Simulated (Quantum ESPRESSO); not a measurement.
# Pt(100) under a row of overlayers, part 2 of 12

Which overlayers raise and which lower the work function of Pt(100), and does electronegativity predict it?

Quantum ESPRESSO 7.5; plane-wave DFT, PBE, GBRV ultrasoft pseudopotentials.

So far. Step 2 (Relaxing the ions, clean face, with nosym = False): The message: “checkallsym (1): some of the original symmetry operations not satisfied”. The slab starts symmetric, and holding atoms on one side alone breaks that symmetry at the first step; without symmetry the check falls away, at the price of more k points. Step 3 (Relaxation with pw.x, clean face): The relaxation lowers the energy by 2 meV an atom. On the free atoms the largest force ends at 0.015 eV/Å.

**4. Self-consistent run, clean face**

Open boundaries by another road: assume_isolated = 'esm' with bc1, the slab centred on z = 0.

Input file clean.esm.in:

```
&control
  prefix = 'clean.esm'
  outdir = './out'
  pseudo_dir = './pseudo'
  calculation = 'scf'
  tprnfor = .true.
/
&system
  ibrav = 0
  nat = 5
  ntyp = 1
  ecutwfc = 40
  ecutrho = 200
  occupations = 'smearing'
  smearing = 'mv'
  degauss = 0.02
  assume_isolated = 'esm'
  esm_bc = 'bc1'
/
&electrons
  conv_thr = 1e-07
  mixing_beta = 0.4
  electron_maxstep = 120
  mixing_mode = 'local-TF'
/
ATOMIC_SPECIES
  Pt  195.0840  pt_pbe_v1.4.uspp.F.UPF
CELL_PARAMETERS angstrom
  2.77185858225127 0.00000000000000 0.00000000000000
  0.00000000000000 2.77185858225127 0.00000000000000
  0.00000000000000 0.00000000000000 23.84000000000000
ATOMIC_POSITIONS crystal
  Pt  0.000000000000 0.000000000000 -0.165802604250
  Pt  0.500000000000 0.500000000000 -0.083587839150
  Pt  0.000000000000 0.000000000000 -0.001373074050
  Pt  0.499999946800 0.499999973600 0.082971299650
  Pt  0.000000004200 -0.000000112800 0.165802604250
K_POINTS automatic
  10 10 1 0 0 0
```

Command:

```sh
> OMP_NUM_THREADS=1 mpirun -n 4 pw.x -nk 4 -in clean.esm.in > clean.esm.out
```

Output:

```text
[banner, memory and clock lines left out]
Program PWSCF v.7.5 starts
[citation notice left out]

[...]
Message from routine setup:
[...]
bravais-lattice index     =            0
     lattice parameter (alat)  =       5.2381  a.u.
     unit-cell volume          =    1236.0755 (a.u.)^3
     number of atoms/cell      =            5
     number of atomic types    =            1
     number of electrons       =        80.00
     number of Kohn-Sham states=           48
     kinetic-energy cutoff     =      40.0000  Ry
     charge density cutoff     =     200.0000  Ry
     scf convergence threshold =      1.0E-07
     mixing beta               =       0.4000
     number of iterations used =            8  local-TF  mixing
     Exchange-correlation=  SLA  PW   PBX  PBC
                           (   1   4   3   4   0   0   0)

     Effective Screening Medium Method
     Boundary Conditions: Vacuum-Slab-Vacuum
     total charge in unit cell        =   0.0000
     grid points for fit at edges     =        4

[...]
PseudoPot. # 1 for Pt read from file:
     ./pseudo/pt_pbe_v1.4.uspp.F.UPF
     Pseudo is Ultrasoft + core correction, Zval = 16.0
     Generated by new atomic code, or converted to UPF format
     Using radial grid of  985 points,  6 beta functions with:
                l(1) =   0
                l(2) =   0
                l(3) =   1
                l(4) =   1
                l(5) =   2
                l(6) =   2
     Q(r) pseudized with  8 coefficients,  rinner =    1.300   1.300   1.300
                                                       1.300   1.300

     atomic species   valence    mass     pseudopotential
     Pt               16.00   195.08400     Pt( 1.00)

      8 Sym. Ops. (no inversion) found

[...]
number of k points=    21  Marzari-Vanderbilt smearing, width (Ry)=  0.0200
[...]
Dense  grid:    59119 G-vectors     FFT dimensions: (  24,  24, 216)

     Smooth grid:    42353 G-vectors     FFT dimensions: (  24,  24, 192)

     Initial potential from superposition of free atoms

     starting charge      77.4999, renormalised to      80.0000

     negative rho (up, down):  9.711E-01 0.000E+00
     Starting wfcs are   60 randomized atomic wfcs

     per-process dynamical memory:    64.2 Mb

     Self-consistent Calculation

     iteration #  1     ecut=    40.00 Ry     beta= 0.40
     Davidson diagonalization with overlap
     ethr =  1.00E-02,  avg # of iterations =  6.6

     negative rho (up, down):  9.290E-01 0.000E+00

     total energy              =   -1053.59930817 Ry
     estimated scf accuracy    <       8.83924083 Ry

     iteration #  2     ecut=    40.00 Ry     beta= 0.40
[...]
negative rho (up, down):  9.154E-01 0.000E+00

[...]
total energy              =   -1053.16999710 Ry
     estimated scf accuracy    <       2.59843986 Ry

     iteration #  3     ecut=    40.00 Ry     beta= 0.40
[...]
negative rho (up, down):  9.169E-01 0.000E+00

[...]
total energy              =   -1053.15304828 Ry
     estimated scf accuracy    <       0.91479452 Ry

     iteration #  4     ecut=    40.00 Ry     beta= 0.40
[...]
negative rho (up, down):  9.311E-01 0.000E+00

[...]
total energy              =   -1053.14904762 Ry
     estimated scf accuracy    <       0.15033764 Ry

     iteration #  5     ecut=    40.00 Ry     beta= 0.40
[...]
c_bands:  2 eigenvalues not converged
     c_bands:  1 eigenvalues not converged
     c_bands:  2 eigenvalues not converged
[...]
negative rho (up, down):  9.416E-01 0.000E+00

[...]
total energy              =   -1053.31876495 Ry
     estimated scf accuracy    <       0.09877907 Ry

     iteration #  6     ecut=    40.00 Ry     beta= 0.40
[...]
negative rho (up, down):  9.637E-01 0.000E+00

[...]
total energy              =   -1053.32597032 Ry
     estimated scf accuracy    <       0.01861174 Ry

[...]
iteration # 26     ecut=    40.00 Ry     beta= 0.40
[...]
negative rho (up, down):  9.041E-01 0.000E+00

[...]
total energy              =   -1053.34224848 Ry
     estimated scf accuracy    <       0.00000020 Ry

     iteration # 27     ecut=    40.00 Ry     beta= 0.40
[...]
negative rho (up, down):  9.041E-01 0.000E+00

[...]
total energy              =   -1053.34225054 Ry
     estimated scf accuracy    <       0.00000010 Ry

     iteration # 28     ecut=    40.00 Ry     beta= 0.40
[...]
negative rho (up, down):  9.041E-01 0.000E+00

[...]
total energy              =   -1053.34225328 Ry
     estimated scf accuracy    <       0.00000014 Ry

     iteration # 29     ecut=    40.00 Ry     beta= 0.40
[...]
negative rho (up, down):  9.041E-01 0.000E+00

[...]
End of self-consistent calculation

          k = 0.0000 0.0000 0.0000 (  5347 PWs)   bands (ev):

   -58.6868 -58.5173 -58.4435 -58.4435 -58.3783 -58.3590 -58.3590 -58.2978
   -58.2978 -57.7544 -57.7544 -57.7316 -57.7316 -57.6682 -57.6407 -15.3534
   -14.0593 -12.7265 -12.1865 -12.0413 -11.9087 -11.4347 -10.6590  -9.9024
    -9.5707  -9.1435  -9.1435  -8.3549  -8.3293  -8.3293  -7.9527  -7.4540
    -7.2659  -7.2188  -7.2188  -7.1205  -6.6865  -6.1968  -6.0555  -6.0555
    -5.6723  -5.5784  -5.3970  -5.3970  -5.0416  -3.8522  -0.7039  -0.1783

          k = 0.0000 0.1000 0.0000 (  5305 PWs)   bands (ev):

   -58.6801 -58.5331 -58.4499 -58.4388 -58.4075 -58.3582 -58.3577 -58.3206
   -58.2974 -57.7776 -57.7548 -57.7527 -57.7300 -57.6661 -57.6387 -15.0966
   -13.8358 -12.5341 -12.0066 -11.8634 -11.7216 -11.2694 -10.5429  -9.8429
    -9.4396  -9.2035  -9.0843  -8.8675  -8.3856  -8.3657  -7.8570  -7.6327
    -7.5048  -7.4508  -7.1851  -6.6727  -6.6408  -6.6120  -6.5797  -5.8793
    -5.8777  -5.8372  -5.6856  -5.3548  -4.2071  -2.7933  -0.5088   0.0439

[...]
the Fermi energy is    -5.7047 ev

!    total energy              =   -1053.34225681 Ry
     estimated scf accuracy    <       0.00000008 Ry
     smearing contrib. (-TS)   =       0.00052260 Ry
     internal energy E=F+TS    =   -1053.34277941 Ry

     The total energy is F=E-TS. E is the sum of the following terms:
     one-electron contribution =   17950.23206451 Ry
     hartree contribution      =   -8984.52070080 Ry
     xc contribution           =    -284.35100848 Ry
     ewald contribution        =   -9734.70313464 Ry

     convergence has been achieved in  29 iterations

     negative rho (up, down):  9.041E-01 0.000E+00

     Forces acting on atoms (cartesian axes, Ry/au):

     atom    1 type  1   force =     0.00000000    0.00000000   -0.00427305
     atom    2 type  1   force =     0.00000000    0.00000000   -0.00823157
     atom    3 type  1   force =     0.00000000    0.00000000    0.01301558
     atom    4 type  1   force =     0.00000000    0.00000000   -0.00055389
     atom    5 type  1   force =     0.00000000    0.00000000    0.00011449

     Total force =     0.015992     Total SCF correction =     0.003009
     SCF correction compared to forces is large: reduce conv_thr to get better values

[...]
```

Elapsed: 95 s, on 4 MPI ranks of Arm Neoverse V2, shared host; peak memory 0.59 GiB.

Numbers from this step:

* Fermi energy: -5.705 eV
* vacuum line at the lower end of the cell, over the Fermi level: 5.705 eV
* vacuum line at the upper end of the cell, over the Fermi level: 5.705 eV

The potential energy, planar mean oscillates, so the rows of the table below give means over windows of 1.99 Å about each position, cut where the curve ends. Its maxima inside the range that stand out by 2 % of the span (Å: eV): -3.0: -2.30, -1.0: -2.65, 1.0: -2.06, 3.0: -2.11. Its minima: -4.0: -20.9, -2.0: -21.3, 0.0: -21.3, 2.0: -21.3, 4.0: -20.9.

Electrostatic potential energy of an electron; zero at the Fermi level. The potential energy, planar mean by z; means over each step:

z (Å), potential energy, planar mean (eV) and a bar from the least value:
```
   -10.93        5.7 ##############################
    -8.94        5.7 ##############################
    -6.95        5.7 ##############################
    -4.96       -3.1 ################
    -2.96      -12.3 
    -0.97      -12.5 
     1.02      -11.8 #
     3.01      -12.1 #
     5.00       -2.6 ################
     6.99        5.7 ##############################
     8.98        5.7 ##############################
    10.96        5.7 ##############################
```

The vacuum levels are read from the outermost 0.7 Å of the cell on either side.

The run needed 29 iterations to bring the estimated error under 1e-07 Ry; the largest force on any atom, held or free, is 0.33 eV/Å.

Inside the slab this potential holds the local part of the pseudopotentials, which can be repulsive at the nuclei; only its value in the vacuum has a meaning of its own.

**5. Projected density of states, clean face**

projwfc.x splits the states by atom and orbital; the spilling says how much the atomic basis misses.

Input file clean.pdos.in:

```
&projwfc
  prefix = 'clean.esm'
  outdir = './out'
  filpdos = 'clean.pdos'
  Emin = -13.705
  Emax = -1.705
  DeltaE = 0.1
  ngauss = 0
  degauss = 0.01
/
```

Command:

```sh
> OMP_NUM_THREADS=1 mpirun -n 4 projwfc.x -in clean.pdos.in > clean.pdos.out
```

Output:

```text
[banner, memory and clock lines left out]
Program PROJWFC v.7.5 starts

          URL

     ./out/clean.esm.save/

     IMPORTANT: XC functional enforced from input :
     Exchange-correlation= PBE
                           (   1   4   3   4   0   0   0)
     Any further DFT definition will be discarded
     Please, verify this is what you really want

     negative rho (up, down):  9.041E-01 0.000E+00

     Gaussian broadening (read from input): ngauss,degauss=   0    0.010000

     Calling projwave ....
     one sub-group per band group will be used

     linear algebra parallelized on   4 procs

  Problem Sizes
  natomwfc =           60
  nx       =           30
  nbnd     =           48
  nkstot   =           21
  npwx     =         1386
  nkb      =           90

     Atomic states used for projection
     (read from pseudopotential files):

     state #   1: atom   1 (Pt ), wfc  1 (l=1 m= 1)
     state #   2: atom   1 (Pt ), wfc  1 (l=1 m= 2)
     state #   3: atom   1 (Pt ), wfc  1 (l=1 m= 3)
     state #   4: atom   1 (Pt ), wfc  2 (l=2 m= 1)
     state #   5: atom   1 (Pt ), wfc  2 (l=2 m= 2)
     state #   6: atom   1 (Pt ), wfc  2 (l=2 m= 3)
     state #   7: atom   1 (Pt ), wfc  2 (l=2 m= 4)
     state #   8: atom   1 (Pt ), wfc  2 (l=2 m= 5)
     state #   9: atom   1 (Pt ), wfc  3 (l=0 m= 1)
     state #  10: atom   1 (Pt ), wfc  4 (l=1 m= 1)
     state #  11: atom   1 (Pt ), wfc  4 (l=1 m= 2)
     state #  12: atom   1 (Pt ), wfc  4 (l=1 m= 3)
     state #  13: atom   2 (Pt ), wfc  1 (l=1 m= 1)
     state #  14: atom   2 (Pt ), wfc  1 (l=1 m= 2)
     state #  15: atom   2 (Pt ), wfc  1 (l=1 m= 3)
     state #  16: atom   2 (Pt ), wfc  2 (l=2 m= 1)
     state #  17: atom   2 (Pt ), wfc  2 (l=2 m= 2)
     state #  18: atom   2 (Pt ), wfc  2 (l=2 m= 3)
     state #  19: atom   2 (Pt ), wfc  2 (l=2 m= 4)
     state #  20: atom   2 (Pt ), wfc  2 (l=2 m= 5)
     state #  21: atom   2 (Pt ), wfc  3 (l=0 m= 1)
     state #  22: atom   2 (Pt ), wfc  4 (l=1 m= 1)
     state #  23: atom   2 (Pt ), wfc  4 (l=1 m= 2)
     state #  24: atom   2 (Pt ), wfc  4 (l=1 m= 3)
     state #  25: atom   3 (Pt ), wfc  1 (l=1 m= 1)
     state #  26: atom   3 (Pt ), wfc  1 (l=1 m= 2)
     state #  27: atom   3 (Pt ), wfc  1 (l=1 m= 3)
     state #  28: atom   3 (Pt ), wfc  2 (l=2 m= 1)
     state #  29: atom   3 (Pt ), wfc  2 (l=2 m= 2)
     state #  30: atom   3 (Pt ), wfc  2 (l=2 m= 3)
     state #  31: atom   3 (Pt ), wfc  2 (l=2 m= 4)
     state #  32: atom   3 (Pt ), wfc  2 (l=2 m= 5)
     state #  33: atom   3 (Pt ), wfc  3 (l=0 m= 1)
     state #  34: atom   3 (Pt ), wfc  4 (l=1 m= 1)
     state #  35: atom   3 (Pt ), wfc  4 (l=1 m= 2)
     state #  36: atom   3 (Pt ), wfc  4 (l=1 m= 3)
     state #  37: atom   4 (Pt ), wfc  1 (l=1 m= 1)
     state #  38: atom   4 (Pt ), wfc  1 (l=1 m= 2)
     state #  39: atom   4 (Pt ), wfc  1 (l=1 m= 3)
     state #  40: atom   4 (Pt ), wfc  2 (l=2 m= 1)
     state #  41: atom   4 (Pt ), wfc  2 (l=2 m= 2)
     state #  42: atom   4 (Pt ), wfc  2 (l=2 m= 3)
     state #  43: atom   4 (Pt ), wfc  2 (l=2 m= 4)
     state #  44: atom   4 (Pt ), wfc  2 (l=2 m= 5)
     state #  45: atom   4 (Pt ), wfc  3 (l=0 m= 1)
     state #  46: atom   4 (Pt ), wfc  4 (l=1 m= 1)
     state #  47: atom   4 (Pt ), wfc  4 (l=1 m= 2)
     state #  48: atom   4 (Pt ), wfc  4 (l=1 m= 3)
     state #  49: atom   5 (Pt ), wfc  1 (l=1 m= 1)
     state #  50: atom   5 (Pt ), wfc  1 (l=1 m= 2)
     state #  51: atom   5 (Pt ), wfc  1 (l=1 m= 3)
     state #  52: atom   5 (Pt ), wfc  2 (l=2 m= 1)
     state #  53: atom   5 (Pt ), wfc  2 (l=2 m= 2)
     state #  54: atom   5 (Pt ), wfc  2 (l=2 m= 3)
     state #  55: atom   5 (Pt ), wfc  2 (l=2 m= 4)
     state #  56: atom   5 (Pt ), wfc  2 (l=2 m= 5)
     state #  57: atom   5 (Pt ), wfc  3 (l=0 m= 1)
     state #  58: atom   5 (Pt ), wfc  4 (l=1 m= 1)
     state #  59: atom   5 (Pt ), wfc  4 (l=1 m= 2)
     state #  60: atom   5 (Pt ), wfc  4 (l=1 m= 3)

[... projections of each state ...]
Lowdin Charges:

     Atom #   1: total charge =  15.9697, s =  0.4483,
     Atom #   1: total charge =  15.9697, p =  6.7831, pz=  2.1816, px=  2.3008, py=  2.3008,
     Atom #   1: total charge =  15.9697, d =  8.7383, dz2=  1.8367, dxz=  1.7570, dyz=  1.7570, dx2-y2=  1.5815, dxy=  1.8062,
     Atom #   2: total charge =  16.0116, s =  0.3536,
     Atom #   2: total charge =  16.0116, p =  7.0266, pz=  2.3614, px=  2.3326, py=  2.3326,
     Atom #   2: total charge =  16.0116, d =  8.6314, dz2=  1.8311, dxz=  1.6460, dyz=  1.6460, dx2-y2=  1.6711, dxy=  1.8371,
     Atom #   3: total charge =  15.9818, s =  0.3503,
     Atom #   3: total charge =  15.9818, p =  6.9955, pz=  2.3353, px=  2.3301, py=  2.3301,
     Atom #   3: total charge =  15.9818, d =  8.6360, dz2=  1.8171, dxz=  1.6622, dyz=  1.6622, dx2-y2=  1.6854, dxy=  1.8091,
     Atom #   4: total charge =  16.0139, s =  0.3562,
     Atom #   4: total charge =  16.0139, p =  7.0200, pz=  2.3572, px=  2.3314, py=  2.3314,
     Atom #   4: total charge =  16.0139, d =  8.6377, dz2=  1.8247, dxz=  1.6548, dyz=  1.6548, dx2-y2=  1.6591, dxy=  1.8444,
     Atom #   5: total charge =  15.9695, s =  0.4493,
     Atom #   5: total charge =  15.9695, p =  6.7829, pz=  2.1814, px=  2.3007, py=  2.3007,
     Atom #   5: total charge =  15.9695, d =  8.7374, dz2=  1.8336, dxz=  1.7598, dyz=  1.7598, dx2-y2=  1.5790, dxy=  1.8051,
     Spilling Parameter:   0.0007

Note: The following floating-point exceptions are signalling: IEEE_DIVIDE_BY_ZERO IEEE_UNDERFLOW_FLAG
Note: The following floating-point exceptions are signalling: IEEE_DIVIDE_BY_ZERO IEEE_UNDERFLOW_FLAG
Note: The following floating-point exceptions are signalling: IEEE_DIVIDE_BY_ZERO IEEE_UNDERFLOW_FLAG
Note: The following floating-point exceptions are signalling: IEEE_DIVIDE_BY_ZERO IEEE_UNDERFLOW_FLAG
```

The job ended after 1.2 s (4 MPI ranks; peak memory 0.09 GiB; 4.8 s of CPU time).

Numbers from this step:

* spilling of the projection: 7.00e-4

Projected DOS an atom over height of the atomic layer and energy from the Fermi level. Columns are the atomic layers from the bottom up.

Ten even steps from '_' (0.08 states/eV) to '@' (2.70 states/eV), each cell a mean:
```
__________
..______..
--::::::--
++****++++
##++==++##
%%==--==%%
##======##
%%==++==##
**--==--**
%%====++%%
==========
**%%@@##**
====**====
==++++++==
--==--==--
::++--++--
::**==**::
::++**==..
__::--::__
__::::..__
__________
__________
```
Columns: height of the atomic layer (Å) from -3.95 to 3.95; rows upwards: energy from the Fermi level (eV) from -8.00 to 1.50.

The atomic orbitals miss 0.1 % of the occupied states; for empty states the projections can miss much more.

(Continued in part 3 of 12.)

[Logs are printed without paths, hosts, clocks, repeated set-up lines and the standing remarks that a program may print on its own settings, such as how far it seeks lower states.]

[Hosts, paths, dates, database ids (printed as entryN), source tags and the programs' standing remarks are cut or masked in the printed files.]

[Maps of the electrostatic potential energy from the unnamed code leave out the sawtooth potential of an applied field or a dipole correction, so their vacuum need not be flat; planar profiles and work functions include it.]
